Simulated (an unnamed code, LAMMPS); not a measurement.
# Amorphous Si0.8Ge0.2 (114 atoms): a short ab initio trajectory, part 2 of 2

How do the atoms of amorphous Si0.8Ge0.2 (114 atoms) move, and what local order do they keep?

unnamed code; Kohn-Sham DFT, PBE, PAW (set soft_2), plane waves.

The cell: 91 Si and 23 Ge. The quench rate of 50 K/ps is orders of magnitude faster than experiment. The starting topology of bonds comes from the classical model. Sampling is at Γ alone, for a cell whose shortest periodic width is 13 Å.

So far. Step 3 (Dynamics started at 600 K): Mean square displacement from the first frame to the last: Si 0.10 Å², Ge 0.083 Å².

### Step 3. Dynamics started at 600 K (continued)

Mean square displacement against time lag:

```csv
time lag (fs),Ge (Å²),Si (Å²)
2.0,6.0e-5,1.4e-4
4.0,2.4e-4,5.6e-4
6.0,5.3e-4,0.00125
8.0,9.4e-4,0.00220
10.0,0.00147,0.00338
12.0,0.00210,0.00479
14.0,0.00283,0.00641
16.0,0.00367,0.00821
18.0,0.00461,0.0102
20.0,0.00565,0.0123
22.0,0.00678,0.0145
24.0,0.00799,0.0169
26.0,0.00929,0.0193
28.0,0.0107,0.0218
30.0,0.0121,0.0244
32.0,0.0137,0.0270
34.0,0.0153,0.0297
36.0,0.0169,0.0323
38.0,0.0187,0.0350
40.0,0.0205,0.0376
42.0,0.0223,0.0403
44.0,0.0242,0.0429
46.0,0.0262,0.0455
48.0,0.0282,0.0480
```

Over the second half of 96 fs the temperature averages 410 K with swings of 32 K r.m.s. The conserved energy stays within 0.15 meV/atom, peak to peak. From first frame to last Si has the largest mean square displacement, 0.10 Å² at the end; the farthest move is 0.86 Å. The mean temperature of 410 K lies well off the 600 K of the input, so the thermostat hasn't yet brought the run to equilibrium. The count of bonds goes from 240 in the first frame to 243 in the last, by one set of cutoffs: 5 pairs passed out of them and 8 came within. The run spans 0.10 ps, too short for its means to be equilibrium values.

### Step 4. Local order late in the run

The g(r) is a mean over the second half; what follows it is taken at the last frame.

Density 2.89 g/cm³, 21.27 Å³ an atom.

Mean of 14 frames. Pair distribution functions g(r), in bins of 0.2 Å:

```csv
r (Å),total,Si-Si,Si-Ge,Ge-Ge
2.20,0.28,0.39,0.10,0.00
2.40,3.84,4.15,3.63,0.74
2.60,1.39,1.24,1.61,2.10
2.80,0.36,0.25,0.44,1.42
3.00,0.19,0.16,0.18,0.76
3.20,0.34,0.32,0.40,0.39
3.40,0.54,0.52,0.55,0.77
3.60,1.31,1.36,1.20,1.37
3.80,1.54,1.52,1.58,1.47
4.00,1.73,1.68,1.92,0.94
4.20,1.30,1.36,1.15,1.56
4.40,1.06,1.05,1.08,0.94
4.60,0.94,0.95,0.84,1.59
4.80,0.74,0.83,0.56,0.61
5.00,0.70,0.72,0.67,0.64
5.20,0.79,0.75,0.92,0.31
5.40,0.90,0.82,1.06,0.86
5.60,1.00,0.95,1.05,1.48
5.80,1.26,1.21,1.41,0.88
6.00,1.13,1.17,1.04,1.28
6.20,0.94,1.02,0.84,0.62
6.40,0.99,0.93,1.08,1.20
6.60,0.92,0.92,0.90,0.96
```

Bonds by pair of elements; cutoffs follow the first minimum of g(r), held within bounds set by covalent radii, and pairs that aren't listed don't count as bonded:

```csv
pair A-B,cutoff (Å),bonds,mean length (Å),spread (Å),shortest (Å),B about A,A about B
Si-Si,2.98,156,2.46,0.134,2.26,3.43,3.43
Si-Ge,3.02,79,2.51,0.147,2.26,0.868,3.44
Ge-Ge,2.93,8,2.64,0.116,2.47,0.696,0.696
```

How many atoms have how many bonded neighbours:

```csv
element,mean,4,5,6
Ge,4.13,20,3,0
Si,4.30,67,21,3
```

Bond angles, per cent of each kind in bins of 5°:

```csv
angle (°),Si-Si-Si,Ge-Si-Si,Si-Ge-Si,Ge-Ge-Si,Ge-Si-Ge
50–55,2.2,0.9,0.0,0.0,0.0
55–60,1.0,1.4,1.0,4.3,0.0
60–65,0.2,0.9,2.0,0.0,3.3
65–70,1.0,0.5,1.0,0.0,6.7
70–75,1.2,1.4,0.0,2.1,3.3
75–80,2.2,3.7,0.0,0.0,3.3
80–85,1.9,3.7,1.0,0.0,0.0
85–90,4.4,5.6,2.0,4.3,16.7
90–95,7.8,6.0,5.9,6.4,0.0
95–100,12.4,10.2,14.9,10.6,6.7
100–105,12.4,14.8,18.8,19.1,6.7
105–110,10.2,13.4,11.9,14.9,10.0
110–115,10.2,12.5,8.9,12.8,13.3
115–120,10.5,6.5,10.9,19.1,6.7
120–125,8.5,1.8,7.9,0.0,6.7
125–130,3.2,3.7,7.9,4.3,3.3
130–135,2.9,3.2,0.0,0.0,6.7
135–140,2.4,2.3,2.0,0.0,0.0
140–145,1.7,2.3,2.0,0.0,0.0
145–150,1.2,3.2,2.0,2.1,3.3
150–155,1.5,0.5,0.0,0.0,0.0
155–160,0.7,0.9,0.0,0.0,0.0
160–165,0.0,0.5,0.0,0.0,0.0
165–170,0.2,0.0,0.0,0.0,0.0
170–175,0.0,0.0,0.0,0.0,3.3
```

Bond angles (no mean is given where the spread exceeds 20°):

```csv
angle,count,mean (°),spread (°)
Si-Si-Si,411,107,19.7
Ge-Si-Si,216,106,20
Si-Ge-Si,101,108,16.2
Ge-Ge-Si,47,105,15.7
Ge-Si-Ge,30,-,-
```

Bond length by coordination (bonds to H left out):

```csv
element,coordination,atoms,mean bond length (Å)
Ge,4,20,2.51
Ge,5,3,2.63
Si,4,67,2.43
Si,5,21,2.54
Si,6,3,2.64
```

Rings of the network by King's shortest-path rule, up to 12 atoms, one path for each pair of neighbours; H, halogens, alkali and alkaline-earth atoms are left out, and the last column divides by all other atoms, bonded or not:

```csv
ring size (atoms),rings,per network atom
3,12,0.105
4,17,0.149
5,78,0.684
6,109,0.956
7,54,0.474
8,7,0.061
```

First main peaks of g(r), for some of the pairs, lie near 2.4 Å (Si-Si), 2.5 Å (Si-Ge) and 2.6 Å (Ge-Ge). Counting bonds as in the table, 87 % of Ge atoms have 4 and 74 % of Si atoms have 4 bonded neighbours. Rings of 6 atoms are the most common (39 % of those counted); sizes run from 3 to 8.

### Step 5. Single point at the last frame

The last frame is solved again with fuller output, to read the electronic structure of a thermally displaced geometry.

File input.yaml:

```yaml
crystal:
  lattice:
    - [13.4349, 0.0, 0.0]
    - [0.0, 13.4349, 0.0]
    - [0.0, 0.0, 13.4349]
  atoms:
    - { symbol: Si, position: [0.78636, 0.73346, 0.64603] }
    - { symbol: Si, position: [0.61084, 0.00783, 0.13926] }
    - { symbol: Si, position: [0.82104, 0.85546, 0.78441] }
    - { symbol: Si, position: [0.79504, 0.46505, 0.49648] }
    - { symbol: Si, position: [0.45509, 0.65473, 0.57114] }
    - { symbol: Si, position: [0.24817, 0.37996, 0.16971] }
    - { symbol: Si, position: [0.79871, 0.32717, 0.25074] }
    - { symbol: Si, position: [0.65324, 0.35661, 0.45844] }
    - { symbol: Si, position: [0.06055, 0.71368, 0.63638] }
    - { symbol: Si, position: [0.28899, 0.60053, 0.78568] }
    - { symbol: Si, position: [0.35678, 0.23404, 0.21301] }
    - { symbol: Si, position: [0.29997, 0.73122, 0.03457] }
    - { symbol: Si, position: [0.3696, 0.50222, 0.14212] }
    - { symbol: Si, position: [0.05581, 0.05483, 0.91823] }
    - { symbol: Si, position: [0.93613, 0.11346, 0.32233] }
    - { symbol: Si, position: [0.06615, 0.04249, 0.6311] }
    - { symbol: Si, position: [0.04062, 0.37168, 0.12221] }
    - { symbol: Si, position: [0.76225, 0.63691, 0.90879] }
    - { symbol: Si, position: [0.9417, 0.29777, 0.99096] }
    - { symbol: Si, position: [0.12194, 0.78825, 0.03746] }
    - { symbol: Si, position: [0.09874, 0.48112, 0.48218] }
    - { symbol: Si, position: [0.76167, 0.80958, 0.37865] }
    - { symbol: Si, position: [0.2915, 0.2155, 0.55194] }
    - { symbol: Si, position: [0.05291, 0.31615, 0.46042] }
    - { symbol: Si, position: [0.04865, 0.64341, 0.99113] }
    - { symbol: Si, position: [0.28971, 0.65594, 0.60805] }
    - { symbol: Si, position: [0.93173, 0.84351, 0.41428] }
    - { symbol: Si, position: [0.23591, 0.4442, 0.72303] }
    - { symbol: Si, position: [0.4208, 0.84869, 0.00466] }
    - { symbol: Si, position: [0.15046, 0.29266, 0.77001] }
    - { symbol: Si, position: [0.91199, 0.26009, 0.7259] }
    - { symbol: Si, position: [0.48835, 0.50231, 0.99421] }
    - { symbol: Si, position: [0.42335, 0.96996, 0.13145] }
    - { symbol: Si, position: [0.78719, 0.01222, 0.71432] }
    - { symbol: Si, position: [0.71015, 0.00983, 0.55998] }
    - { symbol: Si, position: [0.12519, 0.21321, 0.59843] }
    - { symbol: Si, position: [0.33181, 0.66631, 0.18888] }
    - { symbol: Si, position: [0.27476, 0.27653, 0.01381] }
    - { symbol: Si, position: [0.3494, 0.38319, 0.59569] }
    - { symbol: Si, position: [0.20679, 0.80144, 0.57095] }
    - { symbol: Si, position: [0.94845, 0.55606, 0.42907] }
    - { symbol: Si, position: [0.28184, 0.86439, 0.40936] }
    - { symbol: Si, position: [0.44624, 0.31638, 0.00713] }
    - { symbol: Si, position: [0.52463, 0.56686, 0.70378] }
    - { symbol: Si, position: [0.66445, 0.77233, 0.97432] }
    - { symbol: Si, position: [0.85336, 0.87949, 0.12147] }
    - { symbol: Si, position: [0.20961, 0.58576, 0.95936] }
    - { symbol: Si, position: [0.93012, 0.7774, 0.24281] }
    - { symbol: Si, position: [0.7792, 0.3431, 0.93948] }
    - { symbol: Si, position: [0.16214, 0.40981, 0.98586] }
    - { symbol: Si, position: [0.52437, 0.46132, 0.39504] }
    - { symbol: Si, position: [0.90657, 0.11703, 0.00848] }
    - { symbol: Si, position: [0.72042, 0.08751, 0.99351] }
    - { symbol: Si, position: [0.37227, 0.12778, 0.83575] }
    - { symbol: Si, position: [0.95023, 0.50934, 0.75441] }
    - { symbol: Si, position: [0.37039, 0.09455, 0.6495] }
    - { symbol: Si, position: [0.89027, 0.60139, 0.26195] }
    - { symbol: Si, position: [0.97722, 0.28991, 0.28409] }
    - { symbol: Si, position: [0.01641, 0.00517, 0.45119] }
    - { symbol: Si, position: [0.99398, 0.80783, 0.76955] }
    - { symbol: Si, position: [0.48303, 0.08837, 0.40944] }
    - { symbol: Si, position: [0.9417, 0.04104, 0.16104] }
    - { symbol: Si, position: [0.62318, 0.72154, 0.14541] }
    - { symbol: Si, position: [0.17565, 0.00999, 0.37663] }
    - { symbol: Si, position: [0.51871, 0.82642, 0.60428] }
    - { symbol: Si, position: [0.22533, 0.71724, 0.32322] }
    - { symbol: Si, position: [0.52909, 0.88391, 0.76831] }
    - { symbol: Si, position: [0.73505, 0.62698, 0.39493] }
    - { symbol: Si, position: [0.54686, 0.26757, 0.15657] }
    - { symbol: Si, position: [0.79316, 0.45769, 0.68354] }
    - { symbol: Si, position: [0.74559, 0.29695, 0.75975] }
    - { symbol: Si, position: [0.74045, 0.49932, 0.26397] }
    - { symbol: Si, position: [0.24402, 0.58527, 0.45293] }
    - { symbol: Si, position: [0.37217, 0.94627, 0.74439] }
    - { symbol: Si, position: [0.92419, 0.70874, 0.52779] }
    - { symbol: Si, position: [0.11355, 0.89506, 0.88397] }
    - { symbol: Si, position: [0.70732, 0.22527, 0.36299] }
    - { symbol: Si, position: [0.78212, 0.90539, 0.95433] }
    [... 30 atom lines left out ...]
    - { symbol: Ge, position: [0.7932, 0.49865, 0.02579] }
    - { symbol: Ge, position: [0.88751, 0.28468, 0.54337] }
    - { symbol: Ge, position: [0.48528, 0.72781, 0.26559] }
    - { symbol: Ge, position: [0.96984, 0.54339, 0.11082] }
    - { symbol: Ge, position: [0.95054, 0.08787, 0.76616] }
    - { symbol: Ge, position: [0.5467, 0.11871, 0.59334] }
kpoints:
  mp_grid: { grid: [1, 1, 1] }
hamiltonian:
  xc: pbe
scf:
  occupations: { method: fermi_dirac, width: 0.05 }
output:
  forces: true
  stress: true
  populations: true
  dos:
    method: { smearing: { sigma: 0.08 } }
    de: 0.1
    projected: { site_lists: { Ge: [Ge], Si: [Si] } }
  eigenvalues: true
  write_density: true
  write_potential: true
  volumetric_format: npy
  elf: true
```

Command:

```
$ dft run input.yaml --threads 4 --pin off --max-ram 8192MiB --backend cpu --events-out ev --progress --plain --runs-dir out
```

Numbers of over 12 decimals in the logs are rounded to 6 here.

The program printed:

```text
[...]
Crystal: 114 atoms, lattice volume = 2424.953 Å³
Basis set: ecut = 420 eV, 47401 PW (Γ), exchange–correlation on 180×180×180 points (8 copies of the dense FFT grid, shifted against one another)
Bands: 457, of which v1, the nominal top of the filled ones, is band 343 counted from 1 (342 counted from 0)
Symmetry: 1 space group operations
[...]
k-points: 1
[...]
SCF iter   1: F=—  HF=-156605.881670 eV  |F-HF|=—  |Δ(HF+E_count)|=         —  Δρ=3.39e-3  dr2=8.84e-1  ethr=1.77e-3  ⟨swp⟩=6.0  Hψ=1917  notcnv=0  defer=32
[...]
SCF iter  12: F=-156605.755953 eV  HF=-156605.755953 eV  |F-HF|=2.88e-9  |Δ(HF+E_count)|=   2.73e-8  Δρ=5.58e-7  dr2=3.21e-8  ethr=1.46e-11  ⟨swp⟩=8.0  Hψ=2754  notcnv=0
SCF 1 converged in 12 iterations: F = -156605.755953 eV  dr2 = 3.21e-8
[...]
SCF converged after 12 iterations
Free energy (F): -156605.755953 eV
[...]
Internal energy: -156605.535687 eV  (E = F + TS)
E sigma→0 (E₀):  -156605.645820 eV
Entropy (-TS):   -0.220266 eV (-1.932 meV/atom)
Fermi energy:    6.504812 eV
[...]
--- Forces (eV/Å), atoms counted from 1 ---
  atom   1  Si    -0.18371380     0.53635665    -0.01136468
  atom   2  Si    -0.87169586     0.70255470    -0.07989177
  atom   3  Si     0.55215085     0.02543541    -1.03880550
  atom   4  Si     0.31922969     0.03724704     0.29714802
  atom   5  Si     1.12911152     1.29460442    -0.20936048
  atom   6  Si    -0.44648646    -0.48200231    -0.26701381
  atom   7  Si     0.22530997    -0.20003501    -0.38731551
  atom   8  Si    -0.00104656     0.81253058     0.29723410
  atom   9  Si     0.52298881     0.58397108    -0.41497164
  atom  10  Si    -0.74549722    -0.41582933     0.57731824
  atom  11  Si    -0.18594379    -0.63990322    -0.35267422
  atom  12  Si    -1.77357636    -0.35322273     0.07105086
  atom  13  Si     0.59376999     0.28456279    -0.61669253
  atom  14  Si    -0.53568024     0.56963792    -0.33007753
[...]
atom 113  Ge    -0.10534967     0.05062511    -0.34546770
  atom 114  Ge     0.66379459     0.23681404    -0.11507099
  max |Σ_I F_I| component: 2.29e-5 eV/Å
--- Stress (GPa, compression-positive) ---
       -0.776688      -1.198955      -0.376795
       -1.198955      -2.568640       0.422063
       -0.376795       0.422063      -2.703515
  P = ⅓ Tr σ = -2.0163 GPa (-20.163 kbar)
--- Band table (eV) ---
[...]
--- Löwdin populations: 114 sites ---
  site symbol       q [e]
     0     Si      3.9274
     1     Si      3.9317
     2     Si      3.9378
[...]
113     Ge     14.0427
  spilling = 0.007161 (of n_electrons = 686.000000)
```

Run time: 52 s. Hardware: 4 threads of Arm Neoverse V2, shared host; peak memory 3.1 GiB; 3.4 min of CPU time.

Numbers from this run:

| Quantity | Value |
| --- | --- |
| free energy | -156605.7560 eV |
| free energy per atom | -1373.7347 eV/atom |
| SCF cycles | 12 |
| pressure | -2.016 GPa |
| r.m.s. force component | 0.5433 eV/Å |
| longest force | 1.81 eV/Å |
| Fermi energy | 6.505 eV |
| levels partly filled by over 2 per cent | 4 |
| spilling of the projection | 0.007161 |

Neighbours are counted within 2.98 Å (Si-Si), 3.02 Å (Si-Ge), 2.93 Å (Ge-Ge), the cutoffs taken from the dynamics.

Length of the force by element and coordination:

```csv
element,coordination,atoms,mean length of the force (eV/Å),spread,least,most
Ge,all,23,0.849,0.438,0.174,1.75
Ge,4,20,0.836,0.407,0.174,1.69
Ge,5,3,0.930,0.598,0.330,1.75
Si,all,91,0.849,0.397,0.166,1.81
Si,4,67,0.904,0.394,0.166,1.81
Si,5,21,0.705,0.385,0.215,1.70
Si,6,3,0.631,0.144,0.429,0.754
```

Löwdin charges by element and coordination (they lack the spilled electrons, 0.043 e an atom on average):

```csv
element,coordination,atoms,mean charge (e),spread,least,most
Ge,all,23,-0.0093,0.0266,-0.0563,0.0475
Ge,4,20,-0.0092,0.0269,-0.0563,0.0475
Ge,5,3,-0.0101,0.0247,-0.0427,0.0171
Si,all,91,0.0563,0.0274,-0.0157,0.136
Si,4,67,0.0523,0.0226,-0.0157,0.108
Si,5,21,0.0647,0.0365,7.0e-4,0.136
Si,6,3,0.0881,0.0159,0.0752,0.111
```

Density of states as counts of states in windows of 1 eV (from the Fermi level), total and the larger projections:

```csv
from (eV),to (eV),total,Si p,Si s,Ge p,Ge s
-18,-13,0.0,0.0,0.0,0.0,0.0
-13,-12,2.0,0.1,1.4,0.0,0.5
-12,-11,17.3,3.5,9.6,0.9,3.3
-11,-10,29.3,7.3,14.9,1.7,5.3
-10,-9,31.5,8.3,15.7,1.9,5.5
-9,-8,36.6,10.7,18.0,2.4,5.3
-8,-7,27.3,9.8,12.4,2.2,2.7
-7,-6,29.4,11.7,11.8,2.6,3.0
-6,-5,32.3,15.0,11.4,3.4,2.2
-5,-4,34.3,21.3,6.4,4.9,1.3
-4,-3,56.4,40.7,4.7,9.5,1.0
-3,-2,62.5,45.4,4.3,11.1,1.0
-2,-1,61.9,44.3,3.8,11.8,1.0
-1,0,34.3,22.6,3.0,6.8,0.9
0,1,34.1,19.2,5.9,5.3,1.5
1,2,55.4,29.9,9.5,7.7,2.5
2,3,69.3,37.1,10.4,9.3,2.2
```

The curve was stored every 0.100 eV, coarse against its broadening of 0.08 eV, so these counts are rough.

Between -25 and -18 eV lie 230 more states.

The levels nearest the highest filled one (over half full), pooled over k-points and spins:

```csv
level less the highest filled one (eV),occupation
-0.382,2.00
-0.365,2.00
-0.331,2.00
-0.187,1.97
-0.107,1.86
0,1.23
0.0739,0.53
0.0975,0.367
0.220,0.038
0.302,0.007
0.353,0.003
0.400,0.001
```

Valence density in the ac plane at fractional y = 0.285, with atoms of Si and Ge within 0.2 Å of it. It is the smooth field of the valence electrons, not physical close to the nuclei.

Values in e/Å³, 13 rows by 16 columns, each cell a mean:
```
 0  0  0  0  0  0  0  0  0  0  0  0  0  0  0  0
 0  0  0  0  0  0  0  8  3  0  0  0  0  0  0  0
 0  0  0  0  0  0  0  3  1  0  0  0  0  0  0  0
 0  0  0  0  0  0  0  0  0  0  0  0  0  0  0  0
 0  0  0  0  0  0  0  0  0  4 10  0  0  0  0  0
 0  0  0  0  0  0  0  0  0  1  3  0  0  2 12  0
 0  0  0  0  0  0  0  0  0  0  0  0  0  1  4  0
 0  0  0  0  0  0  0  0  0  0  0  0  0  0  0  0
 0  0  0  2  1  0  0  0  0  0  0  0  0  0  0  0
 0  0  0  0  0  0  0  0  0  0  0  0  0  0  0  0
 0  0  0  0  0  0  0  0  0  0  0  0  0  0  0  0
 0  0  0  0  0  0  0  0  0  0  0  0  0  0  0  0
 0  0  0  0  0  0  0  0  0  0  0  0  0  0  0  0
```
Columns run along a (13.4 Å), rows up along c (13.4 Å). Atoms in or near the plane, at fractional coordinates: Si at (0.94, 0.99), Si at (0.15, 0.77), Si at (0.27, 0.01), Si at (0.98, 0.28), Si at (0.75, 0.76), Ge at (0.63, 0.62), Ge at (0.48, 0.85), Ge at (0.89, 0.54).

ELF in the ac plane at fractional y = 0.285, with atoms of Si and Ge within 0.2 Å of it. It is the smooth field of the valence electrons, not physical close to the nuclei.

Ten even steps from '0' (0.01) to '9' (0.92), each cell a mean:
```
64100135764588865687520013688767885335
85200013455443357887532112467667765578
75322223221101245323455432356776422478
55666666531001343100355445566653212466
66787456752000344323443246765566556787
54674344662000134555421136643489975788
42467766531000002333222357874589853467
31379985210111111123454335786445667886
11478864213566432123542002464112578874
12577654446899742102332102442123433443
45788654557999841000234455531144200244
77898632235777520000024677521134311357
75568621112222100000014677642123444568
76567544433210000000024799985211122246
89875565434331000000013799976431001247
88743564323332100000001366678874334457
57631355433444432000000123689987678634
57730124444577775323332111378755799744
99741012346787787556666421247766777667
78752112457887776665445654468998642236
67753113566655433565436888778986310124
77652113687643235799867888645774112356
86531124665567776899864467667763345678
65211136634489984367631125899865675345
```
Columns run along a (13.4 Å), rows up along c (13.4 Å). Atoms in or near the plane, at fractional coordinates: Si at (0.94, 0.99), Si at (0.15, 0.77), Si at (0.27, 0.01), Si at (0.98, 0.28), Si at (0.75, 0.76), Ge at (0.63, 0.62), Ge at (0.48, 0.85), Ge at (0.89, 0.54).

Mean Löwdin charges: Ge -0.01, Si +0.06 e (they miss 0.72 % of the electrons, so they add up to more than the cell's charge). Charges this small depend on the projection, at times even in sign. Within 0.4 eV of the Fermi level the largest share is Si p (63 % of the projected weight).

A closer look about Si76, picked at random: 13 atoms, nearest first, numbered in the order of the input, with positions taken from that point.

```csv
atom,x,y,z,distance (Å),bonds,Löwdin charge (e),Fx,Fy,Fz (eV/Å)
Si76,0.00,0.00,0.00,0.00,5,0.02,0.32,-0.47,-0.64
Si14,-0.78,2.15,0.46,2.33,4,0.08,-0.54,0.57,-0.33
Si60,-1.61,-1.17,-1.54,2.51,4,0.03,0.21,0.75,0.48
Si20,0.11,-1.43,2.06,2.51,4,0.05,1.39,0.52,-0.05
Si88,1.16,0.54,-2.36,2.69,4,0.06,-0.85,-0.71,-0.36
Ge105,2.64,0.87,0.50,2.82,4,0.03,-0.54,0.63,-0.04
Ge113,-2.19,2.59,-1.58,3.74,4,-0.03,-0.11,0.05,-0.35
Si25,-0.87,-3.38,1.44,3.78,4,0.07,-0.34,-0.40,-0.36
Si89,1.20,3.61,0.01,3.81,4,0.08,0.06,0.38,-0.13
Ge104,-2.39,-3.06,-0.36,3.90,4,-0.02,-0.33,-1.21,-0.05
Si12,2.50,-2.20,2.02,3.90,4,0.05,-1.77,-0.35,0.07
Si16,-0.64,1.98,-3.40,3.98,4,0.06,0.20,0.32,-0.58
Si74,3.47,0.69,-1.88,4.01,5,0.14,-0.85,0.85,0.35
```

The column of bonds counts only the pairs Si-Si within 2.98 Å, Si-Ge within 3.02 Å, Ge-Ge within 2.93 Å; other neighbours, such as metal atoms beside each other in a compound, aren't counted, and periodic images can show an atom twice.

### Step 6. Summary of results

| Quantity | Value |
| --- | --- |
| mean temperature, second half | 409.7 K |
| temperature swing, second half | 31.51 K |
| mean pressure, second half | -1.547 GPa |
| slope of the conserved energy against time, by least squares | 0.1958 meV/atom/ps |
| free energy per atom | -1373.7347 eV/atom |
| pressure | -2.016 GPa |
| r.m.s. force component | 0.5433 eV/Å |
| wall time of the 2 DFT runs | 14 min |

In words: Over the second half of 96 fs the temperature averages 410 K with swings of 32 K r.m.s. The conserved energy stays within 0.15 meV/atom, peak to peak. The mean temperature of 410 K lies well off the 600 K of the input, so the thermostat hasn't yet brought the run to equilibrium. The count of bonds goes from 240 in the first frame to 243 in the last, by one set of cutoffs: 5 pairs passed out of them and 8 came within. The run spans 0.10 ps, too short for its means to be equilibrium values. Counting bonds as in the table, 87 % of Ge atoms have 4 and 74 % of Si atoms have 4 bonded neighbours. Counting bands leaves a spacing of only 0.074 eV (at Γ alone), which the smearing bridges: 4 levels are partly filled by over 2 %, so a gap, if any, is small at this level.

What to keep in mind: The starting topology of bonds comes from the classical model; in DFT 5 of its 240 bonded pairs passed out of the cutoffs and 8 came within them. The pressure of -2.0 GPa is that of one thermal frame at a volume set beforehand, without the kinetic term.

[Logs are printed without paths, hosts, clocks, repeated set-up lines and the standing remarks that a program may print on its own settings, such as how far it seeks lower states.]

[Hosts, paths, dates, database ids (printed as entryN), source tags and the programs' standing remarks are cut or masked in the printed files.]
